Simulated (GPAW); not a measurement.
# Core-hole calculation of the As K edge in zinc-blende (GaAs)₁₋ₓ(InAs)ₓ at x = 1, part 2 of 2

What does the As K edge look like in zinc-blende (GaAs)₁₋ₓ(InAs)ₓ at x = 1?

GPAW 26.7.0; X-ray absorption from dipole matrix elements to empty bands, plane-wave PAW PBE.

So far. Step 2 (Ground state of the crystal): The mesh shows no gap, so the system is treated as a metal and the core electron is put at the Fermi level (neutral cell).

### 4. Spectrum with XCH, As atom 2

The holes are 8.6 Å apart. In GPAW the data set carries the hole's charge, so charge=0 means a charged cell and charge=-1 a neutral one. The excited electron is kept in the cell, where it fills the lowest empty states and screens the hole. After the field has converged, empty bands are computed with the density fixed and the dipole matrix elements are summed.

The absorber has 4 In at 2.62 Å (tetrahedral).

xas.py reads:

```python
import numpy as np
from ase import Atoms
from ase.parallel import parprint, paropen
from gpaw import GPAW, PW, FermiDirac, Mixer, MixerDif, setup_paths
from gpaw.test import gen
setup_paths.insert(0, '.')
gen('As', name='fch1s', xcname='PBE', corehole=(1, 0, 1), write_xml=True)
from gpaw.mpi import world
world.barrier()

atoms = Atoms('InAsInAsInAsInAsInAsInAsInAsInAs',
    cell=[[0, 6.058, 6.058],
     [6.058, 0, 6.058],
     [6.058, 6.058, 0]],
    scaled_positions=[[0, 0, 0],
     [0.125, 0.125, 0.125],
     [0, 0, 0.5],
     [0.125, 0.125, 0.625],
     [0, 0.5, 0],
     [0.125, 0.625, 0.125],
     [0, 0.5, 0.5],
     [0.125, 0.625, 0.625],
     [0.5, 0, 0],
     [0.625, 0.125, 0.125],
     [0.5, 0, 0.5],
     [0.625, 0.125, 0.625],
     [0.5, 0.5, 0],
     [0.625, 0.625, 0.125],
     [0.5, 0.5, 0.5],
     [0.625, 0.625, 0.625]],
    pbc=True)
atoms.calc = calc = GPAW(legacy_gpaw=True, mode=PW(400, force_complex_dtype=True), xc='PBE', setups={1: 'fch1s'},
    kpts={'size': (3, 3, 3), 'gamma': True}, occupations=FermiDirac(0.1),
    charge=-1, mixer=Mixer(0.1, 5, 50), maxiter=150,
    convergence={'density': 0.0001, 'eigenstates': 1e-6}, txt='scf.txt')
energy = atoms.get_potential_energy() + calc.get_reference_energy()
ef = calc.get_fermi_level()
out = dict(energy=energy, fermi=ef, forces=atoms.get_forces().tolist())
parprint(f'all-electron energy {energy:.4f} eV, Fermi level {ef:.4f} eV')
ev = np.array([[calc.get_eigenvalues(k, s) for k in range(len(calc.get_ibz_k_points()))] for s in range(calc.get_number_of_spins())])
out['homo'], out['lumo'], out['counts'] = ev[ev < ef].max(), ev[ev > ef].min(), sorted(set((ev < ef).sum((0, 2)).tolist()))
out['filled'] = (ev[:, 0] < ef).sum(1).tolist()

from ase.units import Ha
from gpaw.xas import dipole_matrix_elements
nb = int(calc.get_number_of_electrons() / 2) + 227
top, nb = nb, nb + 8 + nb // 12
nscf = calc.fixed_density(kpts={'size': (4, 4, 4), 'gamma': True}, nbands=nb,
    convergence={'bands': top, 'eigenstates': 5e-3}, maxiter=60, txt='nscf.txt')
cell = atoms.cell.array
ops = [cell.T @ U.T @ np.linalg.inv(cell.T) for U in nscf.wfs.kd.symmetry.op_scc]
E = np.arange(-6, 30, 0.1)
fwhm = np.interp(E, [4, 25], [2.14, 3.5])
Y, X, zero, highest = 0, 0, 1e9, 1e9
for spin in range(nscf.get_number_of_spins()):
    wfs = nscf.wfs
    mine = wfs.bd.get_slice()  # this rank's bands
    A = dipole_matrix_elements(wfs.setups[1])
    eps = np.zeros((wfs.kd.nibzkpts, nb))
    d = np.zeros((3, A.shape[1], wfs.kd.nibzkpts, nb), complex)
    for kpt in wfs.kpt_u:
        if kpt.s == spin and 1 in kpt.P_ani:
            eps[kpt.k, mine] = kpt.eps_n * Ha
            d[:, :, kpt.k, mine] = (kpt.weight * wfs.nspins / 2) ** 0.5 * np.inner(A, kpt.P_ani[1])
    world.sum(eps)
    world.sum(d)
    T = np.einsum('amkn,bmkn->abkn', d, d.conj()).real
    T = sum(np.einsum('ai,ijkn,bj->abkn', R, T, R) for R in ops) / len(ops)
    empty = eps > ef
    zero, highest = min(zero, eps[empty].min()), min(highest, eps[:, top - 1].min())
    lines = [(eps, T, empty)] if spin == 0 else lines + [(eps, T, empty)]
for eps, T, empty in lines:
    f = np.einsum('aakn->akn', T).reshape(3, -1)
    x = eps.ravel() - zero
    w = np.interp(x, E, fwhm) / 2.35482
    g = np.exp(-0.5 * ((E[:, None] - x) / w) ** 2) / (w * (2 * np.pi) ** 0.5)
    Y = Y + (f * empty.ravel()) @ g.T
    X = X + (f * ~empty.ravel()) @ g.T
out.update(E=E.round(2).tolist(), xas=Y.tolist(), xes=X.tolist(), zero=zero, valid=highest - zero, nk=len(eps), nb=nb)
for i in range(0, len(E), 10):
    parprint(f'{E[i]:7.2f}', *(f'{v:10.3e}' for v in Y[:, i]))
import json
with paropen('out.json', 'w') as f:
    json.dump(out, f)
```

Launch:

```console
OMP_NUM_THREADS=1 mpirun -n 4 gpaw python xas.py
```

Numbers of over 12 decimals in the logs are rounded to 6 here.

Output:

```text
Input parameters:
  charge: -1
  convergence: {density: 0.0001,
                eigenstates: 1e-06}
  kpts: {gamma: True,
         size: (3, 3, 3)}
  maxiter: 150
  mixer: {backend: pulay,
          beta: 0.1,
          method: separate,
          nmaxold: 5,
          weight: 50}
  mode: {ecut: 400.0,
         force_complex_dtype: True,
         name: pw}
  occupations: {fixmagmom: False,
                name: fermi-dirac,
                width: 0.1}
  setups: {1: fch1s}
  xc: PBE

Initialize ...

[... PAW data sets ...]

Reference energy: -1759915.541800  # eV

Spin-paired calculation

[... convergence settings ...]
Symmetries present (total): 6
  [... symmetry matrices ...]

27 k-points: 3 x 3 x 3 Monkhorst-Pack grid
6 k-points in the irreducible part of the Brillouin zone
       k-points in crystal coordinates                weights
   0:     0.00000000    0.00000000    0.00000000          1/27
   1:     0.33333333    0.00000000   -0.33333333          6/27
   2:     0.33333333    0.00000000    0.00000000          6/27
   3:     0.33333333    0.33333333   -0.33333333          6/27
   4:     0.33333333    0.33333333    0.00000000          6/27
   5:     0.33333333    0.33333333    0.33333333          2/27

Wave functions: Plane wave expansion
  Cutoff energy: 400.000 eV
  Number of coefficients (min, max): 7991, 8100
  Pulay-stress correction: 0.000000 eV/Ang^3 (de/decut=0.000000)
  Using FFTW library
  Wavefunction extrapolation:
    Improved wavefunction reuse through dual PAW basis

Occupation numbers: Fermi-Dirac:
  width: 0.1000  # eV

Eigensolver
   Davidson(niter=2)

Densities:
  Coarse grid: 40*40*40 grid
  Fine grid: 80*80*80 grid
  Total Charge: 0.000000

Density mixing:
  Method: separate
  Backend: pulay
  Linear mixing parameter: 0.1
  old densities: 5
  Width of damping distribution: 1.1
  Damping of long wavelength oscillations: 50

[... Hamiltonian set-up ...]
Number of atoms: 16
Number of atomic orbitals: 104
Number of bands in calculation: 91
Number of valence electrons: 145
Bands to converge: occupied

... initialized

Initializing position-dependent things.

Density initialized from atomic densities
Creating initial wave functions:
  91 bands from LCAO basis set

                              As
                     As
                         In
                       As
                In
             As             As
                  In
                   As
         In             In
                     As
              In
            As
                In
       In

Atomic positions and initial magnetic moments

Positions:
   0 In     0.000000    0.000000    0.000000    ( 0.0000,  0.0000,  0.0000)
   1 As     1.514500    1.514500    1.514500    ( 0.0000,  0.0000,  0.0000)
   2 In     3.029000    3.029000    0.000000    ( 0.0000,  0.0000,  0.0000)
   3 As     4.543500    4.543500    1.514500    ( 0.0000,  0.0000,  0.0000)
   4 In     3.029000    0.000000    3.029000    ( 0.0000,  0.0000,  0.0000)
   5 As     4.543500    1.514500    4.543500    ( 0.0000,  0.0000,  0.0000)
   6 In     6.058000    3.029000    3.029000    ( 0.0000,  0.0000,  0.0000)
[...]
13 As     4.543500    4.543500    7.572500    ( 0.0000,  0.0000,  0.0000)
  14 In     6.058000    6.058000    6.058000    ( 0.0000,  0.0000,  0.0000)
  15 As     7.572500    7.572500    7.572500    ( 0.0000,  0.0000,  0.0000)

Unit cell:
           periodic     x           y           z      points  spacing
  1. axis:    yes    0.000000    6.058000    6.058000    40     0.1749
  2. axis:    yes    6.058000    0.000000    6.058000    40     0.1749
  3. axis:    yes    6.058000    6.058000    0.000000    40     0.1749

  Lengths:   8.567306   8.567306   8.567306
  Angles:   60.000000  60.000000  60.000000

Effective grid spacing dv^(1/3) = 0.1908

iter:   1   -76.492608
iter:   2   -74.272725   -1.87  -1.16
iter:   3   -71.800829   -1.39  -1.22
iter:   4   -72.027578   -2.26  -1.47
iter:   5   -71.752406   -2.38  -1.56
iter:   6   -71.697998   -2.79  -2.03
iter:   7   -71.692383c  -3.74  -2.35
iter:   8   -71.691851c  -4.52  -2.96
iter:   9   -71.691631c  -4.72  -2.91
iter:  10   -71.691620c  -5.69  -3.34
iter:  11   -71.691638c  -6.20c -3.46
iter:  12   -71.691659c  -6.56c -3.62
iter:  13   -71.691653c  -6.71c -3.71
iter:  14   -71.691641c  -7.24c -3.81
iter:  15   -71.691651c  -6.95c -4.04c

Converged after 15 iterations.

Dipole moment: (-25.461748, -25.461748, -25.461748) |e|*Ang

Energy contributions relative to reference atoms: (reference = -1759915.541800)

Kinetic:       +246.428183
Potential:     -230.790666
External:        +0.000000
XC:             -89.790251
Entropy (-ST):   -0.061363
Local:           +2.491764
SIC:             +0.000000
--------------------------
Free energy:    -71.722332
Extrapolated:   -71.691651

Showing only first 2 kpts
 Kpt  Band  Eigenvalues  Occupancy
  0    70      4.73845    1.99997
  0    71      4.73845    1.99997
  0    72      4.73845    1.99997
  0    73      5.48991    1.94069

  1    70      3.53083    2.00000
  1    71      4.29326    2.00000
  1    72      6.47801    0.00334
[...]
Fermi level: 5.83871

No gap
No difference between direct/indirect transitions

Forces in eV/Ang:
  0 In   -0.45162   -0.45162   -0.45162
  1 As   -0.00000   -0.00000   -0.00000
  2 In    0.45163    0.45163   -0.45163
  3 As    0.00000    0.00000    0.11440
  4 In    0.45163   -0.45163    0.45163
  5 As    0.00000    0.11440    0.00000
  6 In    0.04502   -0.04501   -0.04501
[...]
13 As    0.00000    0.00000   -0.11439
 14 In    0.04502    0.04502    0.04502
 15 As    0.00000    0.00000    0.00000
Scalar-relativistic atomic PBE calculation for As (Arsenic, Z=33)
Core hole in 1s state (1s occupation: 1.0)
600 radial gridpoints.
|------------------------------------------------|
|------------------------------------------------|
[... the atom generator's iteration count ...]

Energy contributions:
-------------------------
Kinetic:    +1851.248669
XC:           -73.531634
Potential:  -3600.166259
-------------------------
Total:      -1822.449223

state      eigenvalue         ekin         rmax
-----------------------------------------------
1s^1.0 :  -445.263957   560.000236        0.030
2s^2.0 :   -58.288052   111.893877        0.167
2p^6.0 :   -52.217924   110.227557        0.132
3s^2.0 :    -8.061247    26.339154        0.508
3p^6.0 :    -5.996830    24.149555        0.501
3d^10.0:    -2.360744    19.310469        0.452
4s^2.0 :    -0.971867     3.776914        1.511
4p^3.0 :    -0.567835     2.620394        1.753
-----------------------------------------------
(units: Bohr and Hartree)

Generating PAW setup
Kinetic energy of the core from tauc = 1855.494658136941
Cutoffs:
rc(s)=2.000
rc(p)=2.000
rc(d)=2.000
rc(vbar)=1.800
rc(comp)=2.000
rc(nct)=2.000

Kinetic energy of the core states: 1835.833659
Charge: 1.0
Core electrons: 27.0
Valence electrons: 5.0
Pseudo-core charge: 0.751850
Shape function alpha=2.500
Pseudo-electron charge 6.366203
state    eigenvalue         norm
--------------------------------
4s(2) :    -0.971867     1.258173
*s    :     0.028133
4p(3) :    -0.567835     1.032669
*p    :     0.432165
*d    :     0.000000
--------------------------------

Diagonalizing with gridspacing h=0.050

state   all-electron     PAW
-------------------------------
4s:      -0.971867    -0.972276
4p:      -0.567835    -0.568225
*d:                   -0.128592
*f:                   -0.019690
-------------------------------
all-electron energy -1759987.2335 eV, Fermi level 5.8387 eV
[...]
27.00  1.057e-07  1.057e-07  1.057e-07
  28.00  1.174e-07  1.174e-07  1.174e-07
  29.00  1.186e-07  1.186e-07  1.186e-07
```

Elapsed: 8.3 min, on 4 MPI ranks of Arm Neoverse N1, shared host; peak memory 0.65 GiB; 33 min of CPU time.

The As K spectrum, As atom 2, excited-electron core hole (neutral cell) (energy from the lowest empty level; intensity scaled to a mean of 1 over the first 20 eV):

```
E (eV)  intensity
 -2.00       0.02
 -1.25       0.12
 -0.50       0.43
  0.25       0.91
  1.00       1.27
  1.75       1.39
  2.50       1.46
  3.25       1.52
  4.00       1.45
  4.75       1.39
  5.50       1.36
  6.25       1.29
  7.00       1.15
  7.75       0.94
  8.50       0.72
  9.25       0.62
 10.00       0.66
 10.75       0.77
 11.50       0.85
 12.25       0.88
 13.00       0.88
 13.75       0.85
 14.50       0.84
 15.25       0.81
 16.00       0.77
 16.75       0.73
 17.50       0.75
 18.25       0.83
 19.00       0.91
 19.75       0.96
 20.50       0.99
 21.25       1.01
 22.00       1.00
 22.75       0.95
 23.50       0.87
 24.25       0.79
 25.00       0.77
 25.75       0.82
 26.50       0.92
 27.25       1.03
 28.00       1.11
```

Main maxima below 27 eV (height): 3.2 eV (1.52), 12.4 eV (0.89) and 21.6 eV (1.01). A K edge sees empty p states on the absorber.

The energy difference (zero at 11902 eV) isn't read as a photon energy: for so heavy an absorber the terms left out (the hole's spin, the functional's error) amount to tens of eV or more.

### 5. What came out

```
absorber and edge             : As K, atom 2 of the ground-state input (counted from 1)
surroundings                  : 4 In at 2.62 Å (tetrahedral)
highest intensity below 24 eV : 3.2 eV above the zero, height 1.52
```

The As K edge of atom 2, with 4 In at 2.62 Å (tetrahedral), has its highest intensity of the first 24 eV at 3.2 eV above the zero, 1.5 times the mean level of the first 20 eV (Gaussian full width 2.14 eV up to 4 eV, rising linearly to 3.5 eV at 25 eV). The script folds with a Gaussian, whereas the core hole's own line is a Lorentzian, so the onset is too steep and the first peak too high. The unit cell's mesh shows no gap over 0.35 eV. That is right for a metallic compound; for a small-gap or correlated insulator it would be the fault of the functional or of the assumed magnetic order, and the hole would be screened too well.

[Banner, clock and machine lines of the logs are left out without a mark of their own.]

[Logs are printed without paths, hosts, clocks, repeated set-up lines and the standing remarks that a program may print on its own settings, such as how far it seeks lower states.]

[Hosts, paths, dates, database ids (printed as entryN), source tags and the programs' standing remarks are cut or masked in the printed files.]

[Lists of maxima count a maximum above −3 eV only where it reaches 4 % of the highest in the window and stands out from its surroundings by 2 % of it (1.5 % where it reaches 55 %); shoulders and weaker maxima are passed over, and of the rest the first, up to two pre-edge ones and the few strongest are named.]
